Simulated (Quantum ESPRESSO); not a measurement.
# Grüneisen parameters and expansion of CdF2 (Fm-3m), part 3 of 9

Wanted: mode Grüneisen parameters of CdF2 and a free-energy fit over volumes.

Quantum ESPRESSO 7.5; DFT LDA, scalar-relativistic, plane waves, GBRV ultrasoft pseudopotentials.

So far. Step 2 (Probe on a coarse mesh): The start is under -5.1 GPa at this level and looks like an insulator or semiconductor on this mesh. Step 3 (Relaxation): After the last step pw.x solved the final cell once more on a basis chosen for it, which moves the energy without moving the atoms.

## (4) Self-consistent run

A tight ground state at this cell gives the energy of this member; its pressure is the stress at this cutoff, which can carry an offset from the finite basis.

File scf.in:

```
&CONTROL
  calculation = 'scf'
  prefix      = 'x'
  outdir      = './tmp'
  pseudo_dir  = './pseudo'
  tprnfor     = .true.
  tstress     = .true.
/
&SYSTEM
  ibrav       = 0
  nat         = 3
  ntyp        = 2
  ecutwfc     = 45.0
  ecutrho     = 270.0
  occupations = 'fixed'
  nbnd        = 15
/
&ELECTRONS
  conv_thr         = 1.0d-12
  mixing_beta      = 0.7
  electron_maxstep = 100
/
ATOMIC_SPECIES
 Cd    112.4140  Cd.upf
 F      18.9984  F.upf
CELL_PARAMETERS angstrom
     0.000000000    2.653721667    2.653721667
     2.653721667    0.000000000    2.653721667
     2.653721667    2.653721667    0.000000000
ATOMIC_POSITIONS crystal
 Cd     0.000000000   0.000000000   0.000000000
 F      0.250000000   0.250000000   0.250000000
 F      0.750000000   0.750000000   0.750000000
K_POINTS automatic
 8 8 8 0 0 0
```

Run with:

```sh
OMP_NUM_THREADS=1 mpirun -n 8 pw.x -nk 8 -in scf.in > scf.out
```

Log:

```text
[banner, memory and clock lines left out]
Program PWSCF v.7.5

     Message from routine setup:
     using ibrav=0 with symmetry is DISCOURAGED, use correct ibrav instead

     G-vector sticks info

     bravais-lattice index     =            0
     lattice parameter (alat)  =       7.0920  a.u.
     unit-cell volume          =     252.2277 (a.u.)^3
     number of atoms/cell      =            3
     number of atomic types    =            2
     number of electrons       =        26.00
     number of Kohn-Sham states=           15
     kinetic-energy cutoff     =      45.0000  Ry
     charge density cutoff     =     270.0000  Ry
     scf convergence threshold =      1.0E-12
     mixing beta               =       0.7000
     number of iterations used =            8  plain     mixing
     Exchange-correlation=  SLA  PZ   NOGX NOGC
                           (   1   1   0   0   0   0   0)

     celldm(1)=   7.092008  celldm(2)=   0.000000  celldm(3)=   0.000000
     celldm(4)=   0.000000  celldm(5)=   0.000000  celldm(6)=   0.000000

     crystal axes: (cart. coord. in units of alat)
               a(1) = (   0.000000   0.707107   0.707107 )
               a(2) = (   0.707107   0.000000   0.707107 )
               a(3) = (   0.707107   0.707107   0.000000 )

     reciprocal axes: (cart. coord. in units 2 pi/alat)
               b(1) = ( -0.707107  0.707107  0.707107 )
               b(2) = (  0.707107 -0.707107  0.707107 )
               b(3) = (  0.707107  0.707107 -0.707107 )

     PseudoPot. # 1 for Cd read from file:
     ./pseudo/Cd.upf
     Pseudo is Ultrasoft + core correction, Zval = 12.0
     Using radial grid of  889 points,  6 beta functions with:
                l(1) =   0
                l(2) =   0
                l(3) =   1
                l(4) =   1
                l(5) =   2
                l(6) =   2
     Q(r) pseudized with  6 coefficients,  rinner =    1.000   1.000   1.000
                                                       1.000   1.000

     PseudoPot. # 2 for F  read from file:
     ./pseudo/F.upf
     Pseudo is Ultrasoft, Zval =  7.0
     Using radial grid of  799 points,  4 beta functions with:
                l(1) =   0
                l(2) =   0
                l(3) =   1
                l(4) =   1
     Q(r) pseudized with  8 coefficients,  rinner =    0.950   0.950   0.950

     atomic species   valence    mass     pseudopotential
     Cd               12.00   112.41400     Cd( 1.00)
     F                 7.00    18.99840     F ( 1.00)

     48 Sym. Ops., with inversion, found

   Cartesian axes

     site n.     atom                  positions (alat units)
         1        Cd     tau(   1) = (   0.0000000   0.0000000   0.0000000  )
         2        F      tau(   2) = (   0.3535534   0.3535534   0.3535534  )
         3        F      tau(   3) = (   1.0606602   1.0606602   1.0606602  )

     number of k points=    29
                       cart. coord. in units 2pi/alat
        k(    1) = (   0.0000000   0.0000000   0.0000000), wk =   0.0039062
        k(    2) = (   0.0883883   0.0883883  -0.0883883), wk =   0.0312500
        k(    3) = (   0.1767767   0.1767767  -0.1767767), wk =   0.0312500
        k(    4) = (   0.2651650   0.2651650  -0.2651650), wk =   0.0312500
        k(    5) = (  -0.3535534  -0.3535534   0.3535534), wk =   0.0156250
        k(    6) = (   0.1767767   0.0000000   0.0000000), wk =   0.0234375
        k(    7) = (   0.2651650   0.0883883  -0.0883883), wk =   0.0937500
        k(    8) = (   0.3535534   0.1767767  -0.1767767), wk =   0.0937500
        k(    9) = (  -0.2651650  -0.4419417   0.4419417), wk =   0.0937500
        k(   10) = (  -0.1767767  -0.3535534   0.3535534), wk =   0.0937500
        k(   11) = (  -0.0883883  -0.2651650   0.2651650), wk =   0.0937500
        k(   12) = (   0.0000000  -0.1767767   0.1767767), wk =   0.0468750
        k(   13) = (   0.3535534   0.0000000   0.0000000), wk =   0.0234375
        k(   14) = (   0.4419417   0.0883883  -0.0883883), wk =   0.0937500
        k(   15) = (  -0.1767767  -0.5303301   0.5303301), wk =   0.0937500
        k(   16) = (  -0.0883883  -0.4419417   0.4419417), wk =   0.0937500
[...]
k(   22) = (   0.3535534   0.1767767   0.0000000), wk =   0.0937500
        k(   23) = (  -0.2651650  -0.4419417   0.6187184), wk =   0.1875000
        k(   24) = (  -0.1767767  -0.3535534   0.5303301), wk =   0.0937500
        k(   25) = (  -0.1767767  -0.5303301   0.7071068), wk =   0.0937500
        k(   26) = (  -0.0883883  -0.4419417   0.6187184), wk =   0.1875000
        k(   27) = (   0.0000000  -0.3535534   0.5303301), wk =   0.0937500
        k(   28) = (  -0.7071068   0.1767767  -0.0000000), wk =   0.0468750
        k(   29) = (  -0.7071068   0.3535534   0.0000000), wk =   0.0234375

     Dense  grid:    18883 G-vectors     FFT dimensions: (  40,  40,  40)

     Smooth grid:    10177 G-vectors     FFT dimensions: (  32,  32,  32)

     Initial potential from superposition of free atoms

     starting charge      25.5000, renormalised to      26.0000

     negative rho (up, down):  2.067E-02 0.000E+00
     Starting wfcs are   17 randomized atomic wfcs

     per-process dynamical memory:    19.9 Mb

     Self-consistent Calculation

     iteration #  1     ecut=    45.00 Ry     beta= 0.70
     Davidson diagonalization with overlap
     ethr =  1.00E-02,  avg # of iterations =  2.2

     Threshold (ethr) on eigenvalues was too large:
     Diagonalizing with lowered threshold

     Davidson diagonalization with overlap
     ethr =  3.31E-04,  avg # of iterations =  1.6

     negative rho (up, down):  2.053E-02 0.000E+00

     total energy              =    -211.76028208 Ry
     estimated scf accuracy    <       0.08369023 Ry

     iteration #  2     ecut=    45.00 Ry     beta= 0.70
     Davidson diagonalization with overlap
     ethr =  3.22E-04,  avg # of iterations =  2.0

     negative rho (up, down):  2.072E-02 0.000E+00

     total energy              =    -211.77556427 Ry
     estimated scf accuracy    <       0.08202560 Ry

     iteration #  3     ecut=    45.00 Ry     beta= 0.70
     Davidson diagonalization with overlap
     ethr =  3.15E-04,  avg # of iterations =  2.0

     negative rho (up, down):  2.073E-02 0.000E+00

     total energy              =    -211.79235129 Ry
     estimated scf accuracy    <       0.00076869 Ry

     iteration #  4     ecut=    45.00 Ry     beta= 0.70
     Davidson diagonalization with overlap
     ethr =  2.96E-06,  avg # of iterations =  3.1

     negative rho (up, down):  2.074E-02 0.000E+00

     total energy              =    -211.79240969 Ry
[...]
negative rho (up, down):  2.075E-02 0.000E+00

     total energy              =    -211.79245255 Ry
     estimated scf accuracy    <       0.00000051 Ry

     iteration #  7     ecut=    45.00 Ry     beta= 0.70
     Davidson diagonalization with overlap
     ethr =  1.98E-09,  avg # of iterations =  2.0

     negative rho (up, down):  2.076E-02 0.000E+00

     total energy              =    -211.79245262 Ry
     estimated scf accuracy    <          8.4E-09 Ry

     iteration #  8     ecut=    45.00 Ry     beta= 0.70
     Davidson diagonalization with overlap
     ethr =  3.23E-11,  avg # of iterations =  5.4

     negative rho (up, down):  2.076E-02 0.000E+00

     total energy              =    -211.79245263 Ry
     estimated scf accuracy    <          6.4E-10 Ry

     iteration #  9     ecut=    45.00 Ry     beta= 0.70
     Davidson diagonalization with overlap
     ethr =  2.47E-12,  avg # of iterations =  3.5

     negative rho (up, down):  2.076E-02 0.000E+00

     total energy              =    -211.79245263 Ry
     estimated scf accuracy    <          1.6E-10 Ry

     iteration # 10     ecut=    45.00 Ry     beta= 0.70
     Davidson diagonalization with overlap
     ethr =  6.01E-13,  avg # of iterations =  2.4

     negative rho (up, down):  2.076E-02 0.000E+00

     End of self-consistent calculation

          k = 0.0000 0.0000 0.0000 (  1243 PWs)   bands (ev):

   -15.7670 -14.4528  -0.7937  -0.7937  -0.7937   0.7133   0.7133   3.8323
     3.8323   3.8323   4.6033   4.6033   4.6033   7.9062  17.4610

          k = 0.0884 0.0884-0.0884 (  1291 PWs)   bands (ev):

   -15.7081 -14.5050  -0.7258  -0.7258  -0.6040   0.6873   0.6873   3.3366
     3.7402   3.7402   4.4445   4.5926   4.5926   8.5232  16.7360

          k = 0.1768 0.1768-0.1768 (  1293 PWs)   bands (ev):

   -15.5476 -14.6464  -0.5664  -0.5664  -0.0875   0.6617   0.6617   2.5395
     3.4504   3.4504   3.8289   4.6039   4.6039   9.8915  15.5628

          k = 0.2652 0.2652-0.2652 (  1281 PWs)   bands (ev):

   -15.3260 -14.8447  -0.4302  -0.4302   0.5922   0.7248   0.7248   1.9888
     2.9823   3.0716   3.0716   4.6411   4.6411  11.3714  14.5235

          k =-0.3536-0.3536 0.3536 (  1260 PWs)   bands (ev):

   -15.1222 -15.0377  -0.3872  -0.3872   0.7954   0.7954   0.9879   1.9214
     2.3905   2.8810   2.8810   4.6598   4.6598  12.2338  13.8864

          k = 0.1768 0.0000 0.0000 (  1299 PWs)   bands (ev):

   -15.6899 -14.5200  -0.6980  -0.6980  -0.5453   0.5994   0.7338   3.2355
     3.6357   3.6357   4.5774   4.5774   4.5804   8.6745  16.5845

          k = 0.2652 0.0884-0.0884 (  1295 PWs)   bands (ev):

   -15.5677 -14.6246  -0.5562  -0.5525  -0.1516   0.4751   0.7455   2.5820
     3.3234   3.3799   4.3289   4.5661   4.6094   9.7123  15.7557

          k = 0.3536 0.1768-0.1768 (  1292 PWs)   bands (ev):

   -15.3747 -14.7922  -0.3978  -0.3964   0.4279   0.4829   0.7830   1.9483
     2.9401   2.9632   3.7728   4.5711   4.6613  11.1153  14.9050

          k =-0.2652-0.4419 0.4419 (  1280 PWs)   bands (ev):

   -15.1579 -14.9916  -0.3524  -0.3059   0.6476   0.7844   0.9129   1.6425
     2.5584   2.7621   3.2650   4.5982   4.6799  12.2560  14.2014

          k =-0.1768-0.3536 0.3536 (  1285 PWs)   bands (ev):

   -15.2257 -14.9285  -0.3889  -0.3024   0.6376   0.7431   0.8401   1.6338
     2.7142   2.9682   3.1907   4.6063   4.6557  11.9615  14.4315

          k =-0.0884-0.2652 0.2652 (  1295 PWs)   bands (ev):

   -15.4416 -14.7355  -0.4894  -0.4230   0.2351   0.5386   0.7455   2.0665
     3.0953   3.3522   3.7163   4.5721   4.6180  10.6601  15.2359

          k = 0.0000-0.1768 0.1768 (  1303 PWs)   bands (ev):

   -15.6170 -14.5841  -0.6313  -0.6131  -0.3105   0.5941   0.7091   2.7825
     3.4716   3.6432   4.2638   4.5356   4.6026   9.3317  16.0721

          k = 0.3536 0.0000 0.0000 (  1299 PWs)   bands (ev):

   -15.4971 -14.6765  -0.4105  -0.4105   0.0801   0.1816   0.7835   2.3772
     2.9855   2.9855   4.5097   4.6686   4.6686  10.2300  15.3829

          k = 0.4419 0.0884-0.0884 (  1286 PWs)   bands (ev):

   -15.3595 -14.7866  -0.2692  -0.2148   0.0401   0.5059   0.8104   1.9288
     2.5877   2.6737   4.3897   4.5729   4.7371  11.3094  14.9578

          k =-0.1768-0.5303 0.5303 (  1281 PWs)   bands (ev):

   -15.1928 -14.9323  -0.3133  -0.0774   0.3016   0.7663   0.8115   1.5278
     2.4152   2.5788   3.9023   4.5369   4.7536  12.4328  14.7380

          k =-0.0884-0.4419 0.4419 (  1285 PWs)   bands (ev):

   -15.1044 -15.0213  -0.3285  -0.0425   0.5591   0.6213   0.7950   1.3456
     2.6473   2.8619   3.3341   4.5592   4.7111  12.6203  14.9089

          k = 0.0000-0.3536 0.3536 (  1304 PWs)   bands (ev):

[...]
k = 0.5303-0.0000 0.0000 (  1282 PWs)   bands (ev):

[...]
k =-0.0884-0.6187 0.6187 (  1291 PWs)   bands (ev):

[...]
k = 0.0000-0.5303 0.5303 (  1288 PWs)   bands (ev):

[...]
k =-0.7071 0.0000 0.0000 (  1298 PWs)   bands (ev):

[...]
k = 0.3536 0.1768 0.0000 (  1291 PWs)   bands (ev):

   -15.4349 -14.7338  -0.4288  -0.3569   0.2592   0.3170   0.7821   2.0395
     2.9724   3.0837   4.1937   4.4918   4.6828  10.7167  15.2786

          k =-0.2652-0.4419 0.6187 (  1286 PWs)   bands (ev):

   -15.2555 -14.8863  -0.3333  -0.1732   0.3446   0.6866   0.8075   1.5355
     2.7501   2.7872   3.7162   4.4801   4.7486  11.9357  14.8733

          k =-0.1768-0.3536 0.5303 (  1272 PWs)   bands (ev):

   -15.0861 -15.0437  -0.3009  -0.1274   0.5629   0.6394   0.8590   1.4104
     2.5607   2.8735   3.3413   4.4862   4.7707  12.6133  14.5906

          k =-0.1768-0.5303 0.7071 (  1289 PWs)   bands (ev):

   -15.2433 -14.8771  -0.3285   0.0475   0.0860   0.7576   0.7940   1.5771
     2.4109   2.4287   4.3354   4.3664   4.8620  12.2555  14.8725

          k =-0.0884-0.4419 0.6187 (  1276 PWs)   bands (ev):

   -15.1176 -14.9895  -0.3064   0.1449   0.3426   0.5958   0.7204   1.3908
     2.3334   2.7659   3.7751   4.3639   4.9076  12.9382  15.2646

          k = 0.0000-0.3536 0.5303 (  1280 PWs)   bands (ev):

   -15.1187 -14.9975  -0.2686   0.0991   0.2940   0.6600   0.7087   1.3364
     2.4993   3.1393   3.3193   4.3965   4.8594  12.7364  15.2897

          k =-0.7071 0.1768-0.0000 (  1290 PWs)   bands (ev):

   -15.1609 -14.9347  -0.5211   0.3755   0.4074   0.5945   0.7799   1.4299
     2.1448   2.2547   4.2899   4.4049   4.9485  13.1019  15.1730

          k =-0.7071 0.3536 0.0000 (  1256 PWs)   bands (ev):

   -15.0496 -15.0496  -0.1957   0.1669   0.3794   0.5300   0.5300   1.3663
     2.2922   3.3268   3.3268   4.2426   4.9935  13.1423  16.1721

     highest occupied, lowest unoccupied level (ev):     4.9935    7.9062

!    total energy              =    -211.79245263 Ry
     estimated scf accuracy    <          1.9E-13 Ry

     The total energy is the sum of the following terms:
     one-electron contribution =     -56.75457139 Ry
     hartree contribution      =      50.51853986 Ry
     xc contribution           =     -57.41703281 Ry
     ewald contribution        =    -148.13938829 Ry

     convergence has been achieved in  10 iterations

     negative rho (up, down):  2.076E-02 0.000E+00

     Forces acting on atoms (cartesian axes, Ry/au):

     atom    1 type  1   force =     0.00000000    0.00000000    0.00000000
     atom    2 type  2   force =    -0.00000000    0.00000000   -0.00000000
     atom    3 type  2   force =     0.00000000   -0.00000000    0.00000000

     Total force =     0.000000     Total SCF correction =     0.000000

     Computing stress (Cartesian axis) and pressure

     negative rho (up, down):  2.076E-02 0.000E+00
          total   stress  (Ry/bohr**3)                   (kbar)     P=        0.78
   0.00000527   0.00000000   0.00000000            0.78        0.00        0.00
   0.00000000   0.00000527   0.00000000            0.00        0.78        0.00
   0.00000000   0.00000000   0.00000527            0.00        0.00        0.78

     XML data file, charge density, pseudopotentials, collected wavefunctions
```

Wall time 3.9 s (8 MPI ranks of Arm Neoverse N1, shared host).

This step gave:

```
pressure : 0.078 GPa
```

On a basis chosen for the relaxed cell the pressure is 0.078 GPa, small enough for phonons.

[end of part 3 of 9]

[Logs are printed without paths, hosts, clocks, repeated set-up lines and the standing remarks that a program may print on its own settings, such as how far it seeks lower states.]

[Hosts, paths, dates, database ids (printed as entryN), source tags and the programs' standing remarks are cut or masked in the printed files.]

[A step with changed settings may run another functional than the one named; its input shows which.]

[Of the runs on displaced cells, only some may be shown.]
